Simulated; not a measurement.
**HgO (model cell, started as CsCl type): a soft mode frozen in**

Which phase does HgO (model cell, started as CsCl type) fall into along its unstable mode, and how much energy does it gain?

Main program and level: unnamed code; DFT PBEsol, scalar-relativistic, plane waves, PAW.

The structure was built from a prototype and need not be the compound's stable phase.

## 1. Set-up

The structure is cubic, space group Pm-3m (No. 221). The conventional cell has a = 2.963 Å, b = 2.963 Å, c = 2.963 Å, α = 90.00°, β = 90.00°, γ = 90.00°. Nearest to Hg lie 8 O at 2.57 Å. Nearest to O lie 8 Hg at 2.57 Å. Farther neighbours and most contacts between anions are not listed.

## 2. The dispersion

The cell comes from relaxations at this level that are not shown. Stability and thermal properties need the whole zone. Linear response on a 4×4×4 q mesh gives force constants as far as a supercell of that size would.

input.yaml

```yaml
crystal:
  lattice:
    - [2.9628821257, 0.0, 0.0]
    - [0.0, 2.9628821257, 0.0]
    - [0.0, 0.0, 2.9628821257]
  atoms:
    - { symbol: Hg, position: [0.0, 0.0, 0.0] }
    - { symbol: O, position: [0.5, 0.5, 0.5] }
kpoints:
  mp_grid: { grid: [12, 12, 12] }
hamiltonian:
  xc: pbesol
scf:
  occupations: { method: methfessel_paxton, width: 0.15 }
output:
  eigenvalues: true
phonons:
  method: dfpt
  qmesh: [4, 4, 4]
  temperatures: { t_max: 1000, t_step: 50 }
  qpath:
    path:
      - [[0.0, 0.0, 0.0], [0.0, 0.5, 0.0], [0.5, 0.5, 0.0], [0.0, 0.0, 0.0], [0.5, 0.5, 0.5], [0.0, 0.5, 0.0]]
      - [[0.5, 0.5, 0.5], [0.5, 0.5, 0.0]]
    npoints: 10
```

Started as:

```bash
dft run input.yaml --threads 4 --pin off --max-ram 7168MiB --backend cpu --events-out ev --progress --plain --runs-dir out
```

Numbers of over 12 decimals in the logs are rounded to 6 here.

The log of the run:

```text
Engine: dft, x86_64-unknown-linux-gnu
Pseudopotentials: kind: paw
Pseudopotential: Hg, paw, valence charge 20, recommended cutoff 420 eV (normal), Hg.paw
Pseudopotential: O, paw, valence charge 6, recommended cutoff 420 eV (normal), O.paw
Functional definition: PBEsol
  exchange = pbesol_x
  correlation = pbesol_c
Crystal: 2 atoms, lattice volume = 26.010 Å³
Basis set: ecut = 420 eV, 485 PW (Γ), exchange–correlation on 40×40×40 points (8 copies of the dense FFT grid, shifted against one another)
Bands: 17, of which v1, the nominal top of the filled ones, is band 13 counted from 1 (12 counted from 0)
Symmetry: 48 space group operations
k-points: 84 of 1728
Non-local potential: Hg, projectors of the file, l = 0: 3, l = 1: 2, l = 2: 2, l = 3: 1
Non-local potential: O, projectors of the file, l = 0: 2, l = 1: 2, l = 2: 1
PAW form: soft (Blöchl's): semilocal exchange-correlation on the pseudo side does not see the compensation charge
PAW frozen core: Hg, regenerated for the run's functional, and the local potential with it (the file was generated under x = pbe(κ = 0.804, μ = 0.219515), c = pbe(β = 0.066725))
PAW frozen core: O, regenerated for the run's functional, and the local potential with it (the file was generated under x = pbe(κ = 0.804, μ = 0.219515), c = pbe(β = 0.066725))
PAW one-centre angular grid: Hg, 590 points (default); XC on 64 Gauss nodes
PAW one-centre angular grid: O, 110 points (default); XC on 64 Gauss nodes
Initial density: superposition of atomic densities (neutral atoms: chi_scale 0, normalization atom), corrected by the library's trained network
Initial wavefunctions: pseudopotential atomic-orbital guess
Functional: x = pbesol(κ = 0.804, μ = 0.123457), c = pbesol(β = 0.046)
SCF iter   1: F=—  HF=-14226.157588 eV  |F-HF|=—  |Δ(HF+E_count)|=         —  Δρ=8.76e-3  dr2=1.43e-2  ethr=1.77e-3  ⟨swp⟩=4.4  Hψ=5991  notcnv=0
preconditioner: auto → none  [metal: Δε(μ)=0.036 eV  Ē_g=14.473 eV  σ=0.150 eV  W_gap=0.20  n_scr=6 (ndim 8)  ℏωp=30.9 eV  f_vac=0.000  D(μ)=0.70/eV (n_scr^D=6)  sad-step TF]
SCF iter   2: F=—  HF=-14226.155224 eV  |F-HF|=—  |Δ(HF+E_count)|=   2.36e-3  S|Δr|=    0.00e0  Δρ=4.91e-3  dr2=4.87e-3  ethr=5.49e-5  ⟨swp⟩=1.0  Hψ=2100  notcnv=0
SCF iter   3: F=—  HF=-14226.153960 eV  |F-HF|=—  |Δ(HF+E_count)|=   1.26e-3  S|Δr|=    0.00e0  Δρ=4.23e-4  dr2=2.45e-5  ethr=1.87e-5  ⟨swp⟩=2.0  Hψ=2189  notcnv=0
SCF iter   4: F=—  HF=-14226.153959 eV  |F-HF|=—  |Δ(HF+E_count)|=   6.15e-7  S|Δr|=    0.00e0  Δρ=1.69e-4  dr2=6.02e-6  ethr=9.42e-8  ⟨swp⟩=2.2  Hψ=2260  notcnv=0
SCF iter   5: F=—  HF=-14226.153956 eV  |F-HF|=—  |Δ(HF+E_count)|=   2.74e-6  S|Δr|=    0.00e0  Δρ=1.76e-5  dr2=5.33e-8  ethr=2.31e-8  ⟨swp⟩=2.2  Hψ=2249  notcnv=0
SCF iter   6: F=—  HF=-14226.153958 eV  |F-HF|=—  |Δ(HF+E_count)|=   1.70e-6  S|Δr|=    0.00e0  Δρ=2.25e-6  dr2=7.22e-10  ethr=2.05e-10  ⟨swp⟩=2.0  Hψ=2186  notcnv=0
SCF iter   7: F=-14226.153958 eV  HF=-14226.153958 eV  |F-HF|=7.28e-12  |Δ(HF+E_count)|=  9.09e-11  S|Δr|=    0.00e0  Δρ=1.14e-7  dr2=1.87e-12  ethr=1.00e-12  ⟨swp⟩=4.0  Hψ=6642  notcnv=0
the search or the solves at the SCF's close seem to have found levels that the self-consistency loop had missed (the run counts 1). By its estimate they hold under 1e-12 electrons; where the run keeps them, the occupations were computed again with them
SCF 1 converged in 7 iterations: F = -14226.153958 eV  dr2 = 1.87e-12
  greatest PAW one-centre occupation: 1.000 electrons in one spin orbital (limit 2), on the Hg atom at site 0 (counted from 0), in its partial waves of l = 0
Initial density: read from a saved state, or passed on in memory by an earlier SCF of this step, an earlier step, the calling program or the single point that the run made first
iter 1 solved again at ethr=1.46e-8 eV; its pass at ethr=3.10e-3 eV (dr2=3.81e-6 eV) is discarded
SCF iter   1: F=—  HF=-14226.153956 eV  |F-HF|=—  |Δ(HF+E_count)|=         —  Δρ=1.88e-7  dr2=6.43e-12  ethr=1.46e-8  ⟨swp⟩=3.0  Hψ=10024  notcnv=0
eigensolver tolerance schedule: the retry pair's looser diagonalisation over-reported the residual by 592216.26 of it (diagonalisation noise at an unbounded share of the residual, at the tolerance the schedule requests for it); recorded, not acted on — ethr = c·dr2/N_el stays at c = 1.0e-1
preconditioner: auto → none  [metal: Δε(μ)=0.035 eV  Ē_g=14.504 eV  σ=0.150 eV  W_gap=0.20  n_scr=6 (ndim 8)  ℏωp=30.9 eV  f_vac=0.000  D(μ)=0.71/eV (n_scr^D=6)]
SCF iter   2: F=—  HF=-14226.153958 eV  |F-HF|=—  |Δ(HF+E_count)|=   2.39e-6  S|Δr|=    0.00e0  Δρ=6.93e-8  dr2=3.80e-13  ethr=1.00e-12  ⟨swp⟩=5.9  Hψ=5928  notcnv=0
SCF iter   3: F=-14226.153958 eV  HF=-14226.153958 eV  |F-HF|=5.46e-12  |Δ(HF+E_count)|=  1.09e-11  S|Δr|=    0.00e0  Δρ=3.23e-8  dr2=6.78e-14  ethr=1.00e-12  ⟨swp⟩=1.0  Hψ=3193  notcnv=0
SCF 2 converged in 3 iterations: F = -14226.153958 eV  dr2 = 6.78e-14
phonons: the bands overlap, so this run is a metal and interpolates without the dipole-dipole term. If the crystal is really an insulator or semiconductor, its LO-TO splitting is missing
NSCF: frozen V_eff on 84 k-points
NSCF: frozen V_eff on 196 k-points
DFPT response loops at q = (0, 0, 0) (fractional): preconditioner auto → Kerker (q_TF=auto, 2.728 Å⁻¹) (partly filled bands, converged f_vac=0.000); β = 1.00, the filter's whole step (`scf.mixing.beta` (0.50) is not read by the response loops under this deck's `scf.mixing.preconditioner`; to damp them name `kerker` or `kerker_dos`, under which they read `scf.mixing.beta`, and type it under 1.00, their step now; both keys bind the ground state too); Broyden in place of MSR1
NSCF: frozen V_eff on 1176 k-points
DFPT response loops at q = (0, 0, 0.25) (fractional): mixed as the last ones told, above
NSCF: frozen V_eff on 686 k-points
DFPT response loops at q = (0, 0, -0.5) (fractional): mixed as the last ones told, above
NSCF: frozen V_eff on 2016 k-points
DFPT response loops at q = (0, 0.25, 0.25) (fractional): mixed as the last ones told, above
NSCF: frozen V_eff on 1176 k-points
DFPT response loops at q = (0, 0.25, -0.5) (fractional): mixed as the last ones told, above
NSCF: frozen V_eff on 686 k-points
DFPT response loops at q = (0, -0.5, -0.5) (fractional): mixed as the last ones told, above
NSCF: frozen V_eff on 1872 k-points
DFPT response loops at q = (0.25, 0.25, 0.25) (fractional): mixed as the last ones told, above
NSCF: frozen V_eff on 2016 k-points
DFPT response loops at q = (0.25, 0.25, -0.5) (fractional): mixed as the last ones told, above
NSCF: frozen V_eff on 1176 k-points
DFPT response loops at q = (0.25, -0.5, -0.5) (fractional): mixed as the last ones told, above
NSCF: frozen V_eff on 392 k-points
DFPT response loops at q = (-0.5, -0.5, -0.5) (fractional): mixed as the last ones told, above
SCF converged after 7 iterations
Stability not checked: this state was not tested for a lower state beside it, because cold or Methfessel-Paxton smearing, or corrected tetrahedra, fill the levels in a way that the test cannot read (fill_not_monotonic; see scf.lower_state_search)
Free energy (F): -14226.153958 eV
Harris-Foulkes:  -14226.153958 eV  (|F-HF|=7.28e-12)
Internal energy: -14226.155674 eV  (E = F + TS)
E sigma→0 (E₀):  -14226.154387 eV
Entropy (-TS):   0.001716 eV (0.858 meV/atom)
Fermi energy:    14.775354 eV
--- Per-component energies (eV) ---
  E_band       = -319.971671
  E_kinetic    = 773.878031
  E_local      = -2432.663960  (includes V_loc(G=0)·N_el)
  E_nonlocal   = 127.475037
  E_hartree    = 1020.433066
  E_xc         = -290.052793
  E_vxc        = -352.943112  (∫ρ·V_xc dr)
  E_paw        = -9951.833868  (= ΣΔE_a)
  E_vpaw       = -476.586928  (= ΣTr[D̂ρ^β])
  E_aug_tail   = 0.003117  (compensation charges beyond the density's cutoff)
  E_ewald      = -3473.758242
  E_core_change = 0.363939  (= ΣΔE_core)
  E_smearing   = 0.001716  (= −TS)
  E_closure    = 0.000000  (closes the sum)
  Σ components = -14226.153958   (vs F -14226.153958, Δ=0.00e0)
--- Band table (eV; the first three rows and the last of 84) ---
  k-point 0: bands = [... 9 lower, 10.0030, 11.3613, 13.4017, 13.4017, 13.4017, 29.9959, 29.9959, 30.0337]
  k-point 1: bands = [... 9 lower, 10.0083, 11.0237, 13.5222, 13.5222, 13.7917, 28.3634, 29.8594, 29.9881]
  k-point 2: bands = [... 9 lower, 10.0228, 10.5238, 13.8244, 13.8244, 14.5536, 26.4578, 29.4937, 29.8278]
  k-point 83: bands = [... 9 lower, 10.6810, 14.5765, 14.5765, 14.5765, 20.0813, 20.0813, 20.0813, 20.8682]
--- Phonons (Γ-DFPT): 2 representative perturbations + reference (Σ response iterations 6) ---
  ASR residual: 6.352e-5 → 0.000e0 eV/Å²; symmetrization residual: 2.646e-6 eV/Å²
  ASR residual per site (eV/Å²): 6.35e-5 2.86e-5
  Γ frequencies (cm⁻¹): 0.00 0.00 0.00 84.46 84.46 84.46
--- Phonons (arbitrary-q DFPT): 10 irreducible q on the 4×4×4 mesh ---
  q = [0.0000, 0.0000, 0.0000] (star 1, of the zone-centre solve; hermiticity 1.36e-5, symmetrization 3.76e-11): -0.00 0.00 0.00 84.46 84.46 84.46
  q = [0.0000, 0.0000, 0.2500] (star 6, 4 solved perturbations in 1848 linear systems a pass and spin channel, the states on 588 of 1728 k-point pairs; hermiticity 5.00e-7, symmetrization 1.16e-13): -145.84 -145.84 8.60 8.60 99.92 309.34
  q = [0.0000, 0.0000, -0.5000] (star 3, 4 solved perturbations in 1078 linear systems a pass and spin channel, the states on 343 of 1728 k-point pairs; hermiticity 1.40e-7, symmetrization 8.87e-8): -232.45 -232.45 -20.95 -20.95 140.00 371.14
  q = [0.0000, 0.2500, 0.2500] (star 12, 4 solved perturbations in 3108 linear systems a pass and spin channel, the states on 1008 of 1728 k-point pairs; hermiticity 6.29e-7, symmetrization 1.13e-12): -196.50 -29.94 70.61 94.86 230.11 282.22
  q = [0.0000, 0.2500, -0.5000] (star 12, 6 solved perturbations on 588 of 1728 k-point pairs; hermiticity 4.81e-7, symmetrization 4.10e-8): -240.39 -43.02 70.82 118.18 188.82 342.12
  q = [0.0000, -0.5000, -0.5000] (star 3, 4 solved perturbations in 1078 linear systems a pass and spin channel, the states on 343 of 1728 k-point pairs; hermiticity 4.01e-8, symmetrization 2.52e-10): -240.44 -55.99 97.37 97.37 304.66 304.66
  q = [0.2500, 0.2500, 0.2500] (star 8, 2 solved perturbations on 936 of 1728 k-point pairs; hermiticity 5.18e-7, symmetrization 6.33e-12): 66.75 66.75 86.98 157.11 157.11 266.96
  q = [0.2500, 0.2500, -0.5000] (star 12, 4 solved perturbations in 3108 linear systems a pass and spin channel, the states on 1008 of 1728 k-point pairs; hermiticity 4.10e-7, symmetrization 1.50e-9): -88.69 63.01 67.29 106.28 172.70 310.95
  q = [0.2500, -0.5000, -0.5000] (star 6, 4 solved perturbations in 1848 linear systems a pass and spin channel, the states on 588 of 1728 k-point pairs; hermiticity 4.55e-7, symmetrization 8.70e-9): -116.25 59.12 97.28 97.28 260.45 260.45
  q = [-0.5000, -0.5000, -0.5000] (star 1, 2 solved perturbations on 196 of 1728 k-point pairs; hermiticity 3.02e-10, symmetrization 1.51e-10): 97.98 97.98 97.98 190.91 190.91 190.91
  sum rule: each row above includes the acoustic sum rule's correction from the zone centre's row sums; it moved no ω² by more than (0.70 cm⁻¹)²
  mesh force constants: q→R imaginary residual 2.07e-18; ASR residual 6.352e-5 → 0.000e0 eV/Å²; symmetrization residual 3.553e-15 eV/Å²
  interpolated dispersion: 62 rows × 6 modes
  density of states and harmonic sums: on the 24×24×24 q-mesh, interpolated from the force constants of a 4×4×4 supercell (no non-analytic term)
  largest difference from the sums on the solved wave vectors: F 3.68e-2 eV, S 4.30e-5 and C_V 1.57e-5 eV/K
  zero-point energy: 0.041749 eV/cell   skipped modes (ω ≤ 0): 675, of them read as no rigid motion or as one in doubt: 672 (1.474e0 modes/cell left out, lowest -241.38 cm⁻¹)   left out of the sums: 2.46e-1 of the cell's modes: C_V's classical limit lies that fraction below 3 k_B per atom; for a crystal, a wire or a layer, F and S can be off by more, and a phonons.interpolated_qmesh denser along its periods is the remedy for the sampling
```

It took 95 s on 4 threads of Intel Xeon 6975P-C (Granite Rapids), shared host; peak memory 1.3 GiB; 5.9 min of CPU time.

Numbers from this step:

```
volume per atom                                         : 13.01 Å³
gap on the k-mesh                                       : 0 eV
sum-rule residual before enforcement                    : 6.35e-5 eV/Å²
lowest frequency on the path                            : -241.4 cm⁻¹
point group                                             : m-3m
highest frequency on the path or at a solved wavevector : 371.1 cm⁻¹
highest optical mode at the zone centre (no LO-TO term) : 84.46 cm⁻¹
lowest optical zone-centre mode                         : 84.46 cm⁻¹
lowest mode on the q mesh (acoustic modes at Γ apart)   : -240.4 cm⁻¹
```

Frequencies (cm⁻¹) solved at each irreducible wavevector; negative means imaginary. Frequencies by wavevector, by row:

| q in reciprocal lattice units | star | mode 1 | mode 2 | mode 3 | mode 4 | mode 5 | mode 6 |
| --- | --- | --- | --- | --- | --- | --- | --- |
| 0 0 0 | 1 | 0 | 0 | 0 | 84.5 | 84.5 | 84.5 |
| 0 0 0.25 | 6 | -145.8 | -145.8 | 8.6 | 8.6 | 99.9 | 309.3 |
| 0 0 -0.5 | 3 | -232.4 | -232.4 | -20.9 | -20.9 | 140 | 371.1 |
| 0 0.25 0.25 | 12 | -196.5 | -29.9 | 70.6 | 94.9 | 230.1 | 282.2 |
| 0 0.25 -0.5 | 12 | -240.4 | -43 | 70.8 | 118.2 | 188.8 | 342.1 |
| 0 -0.5 -0.5 | 3 | -240.4 | -56 | 97.4 | 97.4 | 304.7 | 304.7 |
| 0.25 0.25 0.25 | 8 | 66.8 | 66.8 | 87 | 157.1 | 157.1 | 267 |
| 0.25 0.25 -0.5 | 12 | -88.7 | 63 | 67.3 | 106.3 | 172.7 | 310.9 |
| 0.25 -0.5 -0.5 | 6 | -116.2 | 59.1 | 97.3 | 97.3 | 260.4 | 260.4 |
| -0.5 -0.5 -0.5 | 1 | 98 | 98 | 98 | 190.9 | 190.9 | 190.9 |

Interpolated from a 4×4×4 q mesh. Phonon branches along the path, in cm⁻¹:

| point | branch 1 | branch 2 | branch 3 | branch 4 | branch 5 | branch 6 |
| --- | --- | --- | --- | --- | --- | --- |
| Γ | 0 | 0 | 0 | 84 | 84 | 84 |
| halfway | -146 | -146 | 9 | 9 | 100 | 309 |
| X | -232 | -232 | -21 | -21 | 140 | 371 |
| halfway | -240 | -43 | 71 | 118 | 189 | 342 |
| M | -240 | -56 | 97 | 97 | 305 | 305 |
| halfway | -196 | -30 | 71 | 95 | 230 | 282 |
| Γ | 0 | 0 | 0 | 84 | 84 | 84 |
| halfway | 67 | 67 | 87 | 157 | 157 | 267 |
| R | 98 | 98 | 98 | 191 | 191 | 191 |
| halfway | -89 | 63 | 67 | 106 | 173 | 311 |
| X | -232 | -232 | -21 | -21 | 140 | 371 |
| jump to R | 98 | 98 | 98 | 191 | 191 | 191 |
| halfway | -116 | 59 | 97 | 97 | 260 | 260 |
| M | -240 | -56 | 97 | 97 | 305 | 305 |

The phonon branches as a text plot (rows in cm⁻¹):

```
    358 |     ******                                  ****
    333 |    *      **                               *
    307 |   *         *******                       *          **
    282 |            **  **  *                     *          *
    256 |                  ** *        *****      *          *
    231 |  *        *        *              *    *         **
    205 |                     **     **      *  ****      *
    180 |                      *           ******   *     *
    154 | *                     *   *  ****      *
    129 |     ******            *    **           *  ***** *
    103 |*  **     ***********   * **       **********    *******
     78 |* *        **    ****** **  *******      ***      **
     52 | *       **          ***   ****           ****      *
     27 |* *                    ** **                 **    *
      1 |*  **                 *  *
    -24 | *   *****          **  *                      **    *
    -50 |          **********   *                              **
    -76 |  *                                          *
   -101 |                                           *
   -127 |         *            *                             *
   -152 |   *                 *                      *
   -178 |    *                                        **
   -203 |     *              *                         *      *
   -229 |      **************                           **     **
         Γ      X      M          Γ            R        X|R     M
```

Symmetry leaves 10 wavevectors to solve. The lowest mode among them, the acoustic zeros apart, lies at q = (0, -0.5, -0.5) and is imaginary, 240.4i cm⁻¹, so the energy falls along it.

## 3. The mode frozen in, largest atomic shift 0 Å

The mode followed lies at q = (0, -0.5, -0.5) with frequency 240.4i cm⁻¹, the softest among the wavevectors solved. At small amplitude the distorted cell has space group no. 129 by a symmetry search on the positions. The undistorted cell that holds it gives the zero of energy on the same k mesh.

System of this step: HgO (model cell, started as CsCl type). It takes space group Pm-3m (No. 221, cubic). Conventional cell: a = 2.963 Å, b = 2.963 Å, c = 2.963 Å, α = 90.00°, β = 90.00°, γ = 90.00°. Hg has 8 O at 2.57 Å nearest. O has 8 Hg at 2.57 Å nearest. Farther neighbours and most contacts between anions are not listed.

input.yaml

```yaml
crystal:
  lattice:
    - [-2.9628821257, 0.0, 0.0]
    - [0.0, -2.9628821257, -2.9628821257]
    - [0.0, -2.9628821257, 2.9628821257]
  atoms:
    - { symbol: Hg, position: [1.0, 0.5, 0.5] }
    - { symbol: Hg, position: [1.0, 1.0, 1.0] }
    - { symbol: O, position: [0.5, 0.0, 0.5] }
    - { symbol: O, position: [0.5, 0.5, 0.0] }
kpoints:
  mp_grid: { grid: [12, 10, 10] }
hamiltonian:
  xc: pbesol
scf:
  occupations: { method: methfessel_paxton, width: 0.15 }
output:
  forces: true
  stress: true
  eigenvalues: true
```

The log of the run:

```text
[...]
Crystal: 4 atoms, lattice volume = 52.020 Å³
Basis set: ecut = 420 eV, 1021 PW (Γ), exchange–correlation on 40×60×60 points (8 copies of the dense FFT grid, shifted against one another)
Bands: 32, of which v1, the nominal top of the filled ones, is band 26 counted from 1 (25 counted from 0)
Symmetry: 32 space group operations
[...]
k-points: 147 of 1200
[...]
k-point 0: bands = [... 22 lower, 11.3614, 13.4011, 13.4024, 13.4024, 14.0630, 16.4884, 22.9987, 22.9987, ... 2 higher]
  k-point 1: bands = [... 22 lower, 11.1950, 13.3720, 13.4889, 13.7979, 14.1047, 16.6256, 22.9550, 23.1038, ... 2 higher]
  k-point 2: bands = [... 22 lower, 11.6158, 13.2809, 13.7128, 14.2091, 14.6198, 16.9666, 22.8902, 23.4098, ... 2 higher]
  k-point 146: bands = [... 22 lower, 10.8306, 10.8306, 14.0644, 14.0644, 16.4883, 16.4883, 22.9981, 22.9981, ... 2 higher]
[key lines of the parts left out:]
SCF converged after 6 iterations
Free energy (F): -28452.307479 eV
Fermi energy:    14.774115 eV
P = ⅓ Tr σ = -0.0049 GPa (-0.049 kbar)
```

Run time: 1.4 s. Hardware: 4 threads; peak memory 0.51 GiB.

This step gave:

| Quantity | Value |
| --- | --- |
| pressure | -0.004942 GPa |
| energy from the undistorted cell | 0 meV/atom |

The run ends at a pressure of 0.00 GPa.

(Continued in part 2 of 3.)

[Logs are printed without paths, hosts, clocks, repeated set-up lines and the standing remarks that a program may print on its own settings, such as how far it seeks lower states.]

[Hosts, paths, dates, database ids (printed as entryN), source tags and the programs' standing remarks are cut or masked in the printed files.]
